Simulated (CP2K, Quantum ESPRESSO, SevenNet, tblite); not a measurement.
# Bulk modulus two ways: random rutile alloy of IrO2 and SiO2 (96 atoms), QE, PBE

The cell holds 96 atoms (24 Si, 64 O and 8 Ir). Recipe: rutile IrO2, 2 x 2 x 4 conventional cells, 24 of 32 Ir sites given to Si at random (x = 0.750), lattice by Vegard's rule (cell 4.259, 4.259, 2.787, 90, 90, 90); every coordinate displaced by a Gaussian of 0.07 Å. Then the atoms were relaxed with SevenNet 0 in the fixed cell.

Calculated with Quantum ESPRESSO 7.5: PBE; plane waves, SSSP efficiency, 60/480 Ry; k-points Γ. The cell is scaled evenly by ±3 % in volume, with fractional positions held.

```
volume (Å³/atom)  energy less the middle row's (meV/atom)  pressure (GPa)
          8.1729                                   28.459          23.069
          8.4257                                    0.000          11.877
          8.6785                                  -11.939           2.303
```

Task: Find the bulk modulus at the middle volume from the pressures and from the energies, and check the printed pressure against the slope of the energy (1 meV/Å³ = 0.16022 GPa).

**Working.**

The step is h = 0.2528 Å³. From pressures: B = −V dP/dV = 8.4257 × (23.069 − (2.303)) / (2 × 0.2528) = 346 GPa.

From energies: B = V d²E/dV² = 8.4257 × (28.459 + (-11.939)) / 0.2528² = 2179 meV/Å³ = 349 GPa.

Slope: P = −dE/dV = −(-11.939 − (28.459)) / (2 × 0.2528) = 79.9 meV/Å³ = 12.80 GPa, against 11.88 GPa printed.

The two moduli agree within 1 %.

A central difference over ±3 % overstates P by about B(1 + B′)(0.03)²/6, some 0.26 GPa for B′ = 4. A stress printed at a finite cutoff holds the number of plane waves fixed and tends to come out low, which is the sign found here.

Limits: three points, a static cell at zero temperature, the cell shape held; the modulus is that at 11.9 GPa, not at zero pressure.

Measured cost of this study's runs, whether or not they are used above (Si3IrO8, 96 atoms), on shared hosts:

| program | run | level | k-mesh | hardware | runs | wall time |
| --- | --- | --- | --- | --- | --- | --- |
| Quantum ESPRESSO's pw.x | SCF | PBE | 1×1×1 | 4 MPI ranks of Intel Xeon Platinum 8375C at 2.90GHz (Ice Lake) | 3 | 3.5 to 4.1 min each |

[Logs are printed without paths, hosts, clocks, repeated set-up lines and the standing remarks that a program may print on its own settings, such as how far it seeks lower states.]

[Hosts, paths, dates, database ids (printed as entryN), source tags and the programs' standing remarks are cut or masked in the printed files.]
